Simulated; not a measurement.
# Ti2CCl2 MXene monolayer in a perpendicular field, part 2 of 2

Wanted: the out-of-plane response of the Ti2CCl2 MXene monolayer. A positive field points along +c.

Plane-wave DFT, PBE-D3(BJ), built-in PAW.

So far. Step 2 (Relaxation): The lattice constant a goes from 3.100 to 3.200 Å.

## (3) Atoms held, field 0

A sawtooth potential applies the field, turning back in the middle of the vacuum. With the dipole correction the typed value is the field outside the slab. The induced dipole is small, so the SCF threshold is tight.

The cell differs from the one that the last finished run ended in (c 42.622 → 23.526 Å).

input.yaml

```yaml
crystal:
  lattice:
    - [3.2002028236, 0.0, 0.0]
    - [-1.6001014118, 2.7714569425, 0.0]
    - [0.0, 0.0, 23.5260193919]
  atoms:
    - { symbol: Cl, position: [0.3333333333, 0.6666666667, 0.3825551552] }
    - { symbol: Ti, position: [0.6666666667, 0.3333333333, 0.453822339] }
    - { symbol: C, position: [0.0, 0.0, 0.5] }
    - { symbol: Ti, position: [0.3333333333, 0.6666666667, 0.546177661] }
    - { symbol: Cl, position: [0.6666666667, 0.3333333333, 0.6174448448] }
kpoints:
  mp_grid: { grid: [18, 18, 1] }
  band_path:
    path: [[0, 0, 0], [0.5, 0, 0], [0.33333333, 0.33333333, 0], [0, 0, 0]]
    npoints: 16
hamiltonian:
  xc: pbe
  dispersion: d3bj
scf:
  occupations: { method: fermi_dirac, width: 0.02585 }
  convergence: { dr2_threshold: 1.0e-10 }
efield:
  axis: 3
  dipole_correction: true
  ramp_position: 0.97
  ramp_width: 0.06
  amplitude: 0
output:
  dos: { projected: true, e_range: [-6, 5] }
  write_potential: true
  write_density: true
  volumetric_format: npy
  elf: true
```

Launch:

```sh
> dft run input.yaml --threads 2 --pin off --max-ram 3072MiB --backend cpu --events-out ev --progress --plain --runs-dir out
```

Numbers of over 12 decimals in the logs are rounded to 6 here.

Output:

```text
[...]
Crystal: 5 atoms, lattice volume = 208.658 Å³
Basis set: ecut = 420 eV, 4135 PW (Γ)
Bands: 26, of which v1, the nominal top of the filled ones, is band 21 counted from 1 (20 counted from 0)
Symmetry: 6 space group operations
k-points: 37 of 324 (time reversal used)
[...]
SCF iter   1: F=—  HF=-7417.817051 eV  |F-HF|=—  |Δ(HF+E_count)|=         —  Δρ=4.45e-3  dr2=3.30e-1  ethr=1.77e-3  p=0.000 e·Å  D=4.55e-14 V/Å  ΔV_dip=-0.00 eV  dr2_dipole=1.17e-9  V_vac-E_F(+/−)=5.62/5.62 eV  ⟨swp⟩=7.7  Hψ=4928  notcnv=0
efield: sawtooth ramp at fractional position 0.9700 (set: `efield.ramp_position`, or a place that a band, a saddle search or an elastic batch's reference lends), width 0.0600; the density the first Hamiltonian is built on has a dipole p = 0.000 e·Å; the dipole correction subtracts the counter field D = 4.55e-14 V/Å, which shifts the + side's vacuum level by -0.00 eV against the − side's; the planar-averaged density in the ramp window peaks in size at 8.2e-6 e/Å³
[...]
SCF iter   2: F=—  HF=-7418.002546 eV  |F-HF|=—  |Δ(HF+E_count)|=   1.85e-1  Δρ=1.09e-2  dr2=1.30e0  ethr=7.85e-4  p=-0.000 e·Å  D=-8.80e-6 V/Å  ΔV_dip=0.00 eV  dr2_dipole=6.21e-9  V_vac-E_F(+/−)=3.13/3.13 eV  ⟨swp⟩=3.3  Hψ=2201  notcnv=0  defer=16  recentre
[...]
SCF iter  10: F=-7417.761316 eV  HF=-7417.761316 eV  |F-HF|=8.82e-11  |Δ(HF+E_count)|=  1.05e-10  Δρ=2.19e-7  dr2=8.41e-11  ethr=1.00e-12  p=0.000 e·Å  D=5.16e-9 V/Å  ΔV_dip=-0.00 eV  dr2_dipole=2.09e-17  V_vac-E_F(+/−)=4.53/4.53 eV  ⟨swp⟩=4.8  Hψ=3424  notcnv=0
SCF 1 converged in 10 iterations: F = -7417.761316 eV  dr2 = 8.41e-11
[...]
NSCF: frozen V_eff on 49 k-points
efield: sawtooth ramp at fractional position 0.9700 (kept from the solve that this one continues, or follows in the run), width 0.0600; the density the first Hamiltonian is built on has a dipole p = 0.000 e·Å; the dipole correction subtracts the counter field D = 5.16e-9 V/Å, which shifts the + side's vacuum level by -0.00 eV against the − side's; the planar-averaged density in the ramp window peaks in size at 2.7e-6 e/Å³
WARN: The output density's exchange-correlation potential varies sharply where the density is thin. Do not read a vacuum level from v_tot or v_xc, or from such a field of the output density. On a cell that repeats whose density bears no net charge and no dipole along the vacuum's axis use v_es (v_loc + v_h of the components); under efield.dipole_correction with no amplitude use v_es + v_field, which holds any externa [...]
SCF converged after 10 iterations
Free energy (F): -7417.761316 eV
[...]
Internal energy: -7417.758337 eV  (E = F + TS)
E sigma→0 (E₀):  -7417.759826 eV
Entropy (-TS):   -0.002979 eV (-0.596 meV/atom)
Fermi energy:    1.033583 eV
Dipole field:    D = -0.000000 V/Å  (p = -0.000000 e·Å, saw-weighted, corrected)
Work function:   Φ+ = 4.5261 eV   Φ− = 4.5261 eV
Levels:          The Fermi level and band energies are counted from a zero that moves with the ramp; work functions are not
[...]
--- Band table (eV; the first three rows and the last of 37) ---
  k-point 0: bands = [... 17 lower, -2.1871, -1.0191, -1.0191, 0.8571, 0.8571, 1.4463, 2.5715, 2.5715, ... 1 higher]
  k-point 1: bands = [... 17 lower, -2.0951, -1.2154, -1.0885, 0.8355, 0.9246, 1.4711, 2.5209, 2.5823, ... 1 higher]
  k-point 2: bands = [... 17 lower, -2.0622, -1.6731, -1.2561, 0.7105, 1.0986, 1.5533, 2.4288, 2.6121, ... 1 higher]
  k-point 36: bands = [... 17 lower, -2.9193, -2.9193, -1.8117, 1.4861, 1.8254, 1.8254, 3.0440, 3.0803, ... 1 higher]
```

Run time: 13 s. Hardware: 2 threads of AMD EPYC 7R13 (Zen 3), shared host; peak memory 0.6 GiB.

Numbers from this step:

* energy at zero smearing: -7417.7598 eV
* work function, upper face: 4.526 eV
* dipole along the normal: -9.84e-10 e·Å

Running mean over a fixed 2.8 Å (it still follows the layers) of the planar mean; the ramp of the sawtooth is left out. Electron's electrostatic potential energy less the Fermi level against z:

```tsv
z (Å)	electron's electrostatic potential energy less the Fermi level (eV)
3.0	4.53
3.5	4.53
4.0	4.53
4.5	4.53
5.0	4.53
5.5	4.52
6.0	4.50
6.5	4.40
7.0	3.83
7.5	1.92
8.0	-0.503
8.5	-2.27
9.0	-4.39
9.5	-6.90
10.0	-8.34
10.5	-8.52
11.0	-8.78
11.5	-9.71
12.0	-9.74
12.5	-8.81
13.0	-8.52
13.5	-8.36
14.0	-7.02
14.5	-4.52
15.0	-2.35
15.5	-0.614
16.0	1.79
16.5	3.77
17.0	4.39
17.5	4.50
18.0	4.52
18.5	4.53
19.0	4.53
19.5	4.53
20.0	4.53
20.5	4.53
```

The density of states has structure finer than the step of the table below, so its rows give means over 0.2 eV, whole bins alone (the curve runs from -6 to 1.39 eV). Peaks (eV: height): -5.72: 8.77, -5.37: 7.86, -5.12: 12.4, -5.04: 5.55, -3.99: 13.9, -3.11: 14.7, -0.51: 2.65.

The density of states by energy, zero at the Fermi level; means over each step:

```tsv
energy (eV)	density of states (states/eV a cell)
-5.8	3.60
-5.6	5.41
-5.4	5.85
-5.2	5.98
-5.0	3.02
-4.8	2.01
-4.6	2.18
-4.4	2.94
-4.2	4.04
-4.0	8.21
-3.8	4.53
-3.6	4.05
-3.4	3.15
-3.2	4.32
-3.0	7.93
-2.8	3.65
-2.6	1.11
-2.4	0.634
-2.2	0.488
-2.0	0.0542
-1.8	0.0683
-1.6	0.711
-1.4	0.843
-1.2	0.981
-1.0	1.11
-0.8	1.30
-0.6	1.82
-0.4	1.41
-0.2	1.07
0.0	1.49
0.2	2.09
0.4	1.69
0.6	2.03
0.8	1.98
1.0	1.83
1.2	1.94
```

Projected DOS per atom over height of the atomic layer and energy from the Fermi level. Layers: Cl Ti C Ti Cl from below.

Values in states/eV, 22 rows by 5 columns, each cell a mean:
```
0.08 0.90 0.05 0.90 0.08
0.08 0.84 0.05 0.84 0.08
0.07 0.86 0.04 0.86 0.07
0.08 0.91 0.04 0.91 0.08
0.03 0.49 0.03 0.49 0.03
0.08 0.70 0.08 0.70 0.08
0.06 0.55 0.06 0.55 0.06
0.04 0.43 0.05 0.43 0.04
0.03 0.35 0.03 0.35 0.03
0.00 0.06 0.00 0.06 0.00
0.09 0.03 0.09 0.03 0.09
0.16 0.10 0.24 0.10 0.16
0.34 0.68 1.85 0.68 0.34
0.65 1.18 2.67 1.18 0.65
0.61 0.55 1.20 0.55 0.61
1.54 0.78 1.60 0.78 1.54
1.69 0.48 0.52 0.48 1.69
1.04 0.18 0.10 0.18 1.04
0.86 0.13 0.06 0.13 0.86
2.08 0.33 0.16 0.33 2.08
2.08 0.49 0.57 0.49 2.08
1.37 0.34 0.30 0.34 1.37
```
Columns: height of the atomic layer (Å) from 9 to 14.5 (not evenly spaced); rows upwards: energy from the Fermi level (eV) from -5.96 to 1.33.

Electronic bands along the path, in eV, zero at the Fermi level:

```tsv
point	band 18	band 19	band 20	band 21	band 22	band 23	band 24	band 25
Γ	-3.22	-2.05	-2.05	-0.18	-0.18	0.41	1.54	1.54
halfway	-3.50	-3.08	-2.67	-1.02	0.71	0.86	1.47	1.72
M	-4.03	-3.03	-2.67	-1.75	1.66	1.71	2.01	2.17
halfway	-4.01	-3.47	-2.93	-0.75	1.21	1.55	1.83	2.22
K	-3.95	-3.95	-2.85	0.45	0.79	0.79	2.01	2.05
halfway	-3.55	-3.19	-3.04	-0.49	0.02	1.35	1.61	1.77
Γ	-3.22	-2.05	-2.05	-0.18	-0.18	0.41	1.54	1.54
```

ELF in the ca plane at fractional y = 0.333, with atoms of Ti and Cl within 0.2 Å of it. It is the smooth field of the valence electrons, not physical close to the nuclei.

Ten even steps from '0' (0.00) to '9' (0.89), each cell a mean:
```
00000000000002355412442343113799997420000000
00000000000000011126555123226887999631000000
00000000000000000036226212226863799741000000
00000000000000112125554123115887999631000000
00000000000012456422332343112799986410000000
00000000000125788741125763111245432000000000
00000000000136899862247763220011100000000000
00000000000025788741125663111356542100000000
```
Columns run along c (16.0 Å, from fractional 0.14 to 0.82 of the cell), rows up along a (3.2 Å). Atoms in or near the plane, at fractional coordinates: Ti at (0.45, 0.67), Cl at (0.62, 0.67).

Electrostatic potential energy in the ca plane at fractional y = 0.333, with atoms of Ti and Cl within 0.2 Å of it. With pseudopotentials it is smooth inside the atoms' cores, unlike the true potential.

Values in eV, 5 rows by 16 columns, each cell a mean:
```
  6   6   6   6   6   5   4   1 -18 -18   0  -1 -19 -11   5   6
  6   6   6   6   6   5   5   1 -30 -31   0   0 -34 -24   5   6
  6   6   6   6   6   5   4   1 -19 -19   0  -1 -20 -11   5   6
  6   6   6   6   6   5   3  -3  -1  -1  -4  -7   1   3   5   6
  6   6   6   6   6   5   3  -3  -1  -1  -4  -7   1   4   5   6
```
Columns run along c (16.0 Å, from fractional 0.08 to 0.76 of the cell; values clipped at the 3rd and 97th percentile), rows up along a (3.2 Å). Atoms in or near the plane, at fractional coordinates: Ti at (0.45, 0.67), Cl at (0.62, 0.67).

Valence density in the ca plane at fractional y = 0.333, with atoms of Ti and Cl within 0.2 Å of it. It is the smooth field of the valence electrons, not physical close to the nuclei.

Ten steps, logarithmic in the rise over the least value, from '0' (0.0 e/Å³) to '9' (9.4 e/Å³), each cell a mean:
```
00000000000000000012222465433222245543100000
00000000000000000001124798632222356565210000
00000000000000000001125899732212455365310000
00000000000000000011124798632222356664210000
00000000000000000122322455333222245543100000
00000000000000000123432223333333222221000000
00000000000000000134432222344443211110000000
00000000000000000123332223333333223321000000
```
Columns run along c (16.0 Å, from fractional 0.08 to 0.76 of the cell), rows up along a (3.2 Å). Atoms in or near the plane, at fractional coordinates: Ti at (0.45, 0.67), Cl at (0.62, 0.67).

The work function of the upper face is 4.53 eV.

## (4) Single point, field 0.1 V/Å

input.yaml: that of step 3 with these lines changed.

```diff
@@ -27,5 +27,4 @@
   ramp_width: 0.06
-  amplitude: 0
+  amplitude: 0.1
 output:
-  dos: { projected: true, e_range: [-6, 5] }
   write_potential: true
@@ -33,2 +32 @@
   volumetric_format: npy
-  elf: true
```

Output:

```text
[...]
Crystal: 5 atoms, lattice volume = 208.658 Å³
Basis set: ecut = 420 eV, 4135 PW (Γ)
Bands: 26, of which v1, the nominal top of the filled ones, is band 21 counted from 1 (20 counted from 0)
Symmetry: 6 space group operations
k-points: 37 of 324 (time reversal used)
[...]
k-point 0: bands = [... 17 lower, -2.1872, -1.0191, -1.0191, 0.8568, 0.8568, 1.4460, 2.5712, 2.5712, ... 1 higher]
  k-point 1: bands = [... 17 lower, -2.0953, -1.2155, -1.0886, 0.8352, 0.9244, 1.4708, 2.5206, 2.5821, ... 1 higher]
  k-point 2: bands = [... 17 lower, -2.0623, -1.6732, -1.2561, 0.7102, 1.0984, 1.5530, 2.4285, 2.6118, ... 1 higher]
  k-point 36: bands = [... 17 lower, -2.9201, -2.9191, -1.8120, 1.4858, 1.8236, 1.8266, 3.0437, 3.0799, ... 1 higher]
[key lines of the parts left out:]
SCF converged after 15 iterations
Free energy (F): -7417.763010 eV
Fermi energy:    1.033328 eV
Dipole field:    D = 0.029379 V/Å  (p = 0.033877 e·Å, saw-weighted, corrected)
```

Run time: 15 s. Hardware: 2 threads; peak memory 0.59 GiB.

The dipole is 0.0339 e·Å.

## (5) Atoms held, field -0.1 V/Å

input.yaml: that of step 4 with these lines changed.

```diff
@@ -27,3 +27,3 @@
   ramp_width: 0.06
-  amplitude: 0.1
+  amplitude: -0.1
 output:
```

Output:

```text
[...]
Crystal: 5 atoms, lattice volume = 208.658 Å³
Basis set: ecut = 420 eV, 4135 PW (Γ)
Bands: 26, of which v1, the nominal top of the filled ones, is band 21 counted from 1 (20 counted from 0)
Symmetry: 6 space group operations
k-points: 37 of 324 (time reversal used)
[...]
k-point 0: bands = [... 17 lower, -2.1872, -1.0191, -1.0191, 0.8568, 0.8568, 1.4460, 2.5712, 2.5712, ... 1 higher]
  k-point 1: bands = [... 17 lower, -2.0953, -1.2155, -1.0886, 0.8352, 0.9244, 1.4708, 2.5206, 2.5821, ... 1 higher]
  k-point 2: bands = [... 17 lower, -2.0623, -1.6732, -1.2561, 0.7102, 1.0984, 1.5530, 2.4285, 2.6118, ... 1 higher]
  k-point 36: bands = [... 17 lower, -2.9201, -2.9191, -1.8120, 1.4858, 1.8236, 1.8266, 3.0437, 3.0799, ... 1 higher]
[key lines of the parts left out:]
SCF converged after 15 iterations
Free energy (F): -7417.763010 eV
Fermi energy:    1.033329 eV
Dipole field:    D = -0.029379 V/Å  (p = -0.033877 e·Å, saw-weighted, corrected)
```

It took 15 s on 2 threads; peak memory 0.58 GiB; 30 s of CPU time.

The dipole is -0.0339 e·Å.

## (6) Response, atoms held

This step: plane-wave DFT, PBE-D3(BJ), built-in PAW; response to a field along the normal, atoms held.

The dipoles give the slope, and the difference of two potentials shows where the field is screened.

This step gave:

```
equivalent conductor thickness p/(ε₀AE) : 6.912 Å
distance between the outer atoms        : 5.526 Å
```

Table of dipole of the cell by applied field:

```tsv
applied field (V/Å)	dipole of the cell (e·Å)
-0.1000	-0.0339
0.0000	0
0.1000	0.0339
```

Local field over the applied field, running mean. From the potentials at -0.1 and 0.1 V/Å; running mean over 2.5 Å. The local field over applied field by z:

```tsv
z (Å)	local field over applied field
4.5	1.000
5.0	0.999
5.5	0.995
6.0	0.983
6.5	0.949
7.0	0.864
7.5	0.721
8.0	0.544
8.5	0.370
9.0	0.236
9.5	0.150
10.0	0.102
10.5	0.0838
11.0	0.0716
11.5	0.0471
12.0	0.0460
12.5	0.0707
13.0	0.0833
13.5	0.101
14.0	0.146
14.5	0.230
15.0	0.361
15.5	0.535
16.0	0.712
16.5	0.858
17.0	0.945
17.5	0.982
18.0	0.994
18.5	0.998
19.0	1.000
```

Electrons, planar mean, per unit field. Table of induced electron density by z:

z (Å), induced electron density (e/Å³ per V/Å) and a bar from the least value:
```
      4.5    0.00000 ###############
      5.0    0.00001 ###############
      5.5    0.00002 ###############
      6.0    0.00007 ###############
      6.5    0.00023 ################
      7.0    0.00070 ##################
      7.5    0.00188 #######################
      8.0    0.00362 ##############################
      8.5    0.00275 ##########################
      9.0    0.00118 ####################
      9.5   -0.00051 #############
     10.0   -0.00116 ##########
     10.5    0.00143 #####################
     11.0    0.00059 ##################
     11.5    0.00012 ################
     12.0   -0.00010 ###############
     12.5   -0.00048 #############
     13.0   -0.00154 #########
     13.5    0.00106 ###################
     14.0    0.00063 ##################
     14.5   -0.00111 ###########
     15.0   -0.00263 ####
     15.5   -0.00368 
     16.0   -0.00197 #######
     16.5   -0.00073 ############
     17.0   -0.00024 ##############
     17.5   -0.00007 ###############
     18.0   -0.00002 ###############
     18.5   -0.00001 ###############
     19.0    0.00000 ###############
```

By hand: between -0.1 and 0.1 V/Å the dipole changes by 0.06775 e·Å, a slope of 0.3388 e·Å²/V. A perfect conductor of thickness t has p = ε₀AEt, so t = 180.95 × 0.3388 / 8.869 = 6.91 Å (e/ε₀ = 180.95 V·Å, A in Å²).

The induced dipole is that of a conductor 6.91 Å thick.

## (7) Results

* gap without field: none
* work function, upper face: 4.53 eV
* equivalent conductor thickness, atoms held: 6.91 Å

**Reading.** The induced dipole equals that of a perfect conductor 6.91 Å thick, while the outer atoms lie 5.53 Å apart. There is no gap over 0.03 eV, with or without the field. The first relaxation ran with spin and lost its moment, and the later runs have none; other magnetic states were not tried. The MXene's terminations sit over the metal atoms of its far layer; the site over carbon or nitrogen, which some compounds prefer, was not run.

[Logs are printed without paths, hosts, clocks, repeated set-up lines and the standing remarks that a program may print on its own settings, such as how far it seeks lower states.]

[Hosts, paths, dates, database ids (printed as entryN), source tags and the programs' standing remarks are cut or masked in the printed files.]

[Maps of the electrostatic potential energy from the program leave out the sawtooth potential of an applied field or a dipole correction, so their vacuum need not be flat; planar profiles and work functions include it.]

[The density of states shown here was stored with 400 of the rows of the run's finer table, so its peaks can read low, often by over a quarter, or be missed, and its means over a window can be off by a tenth or more.]
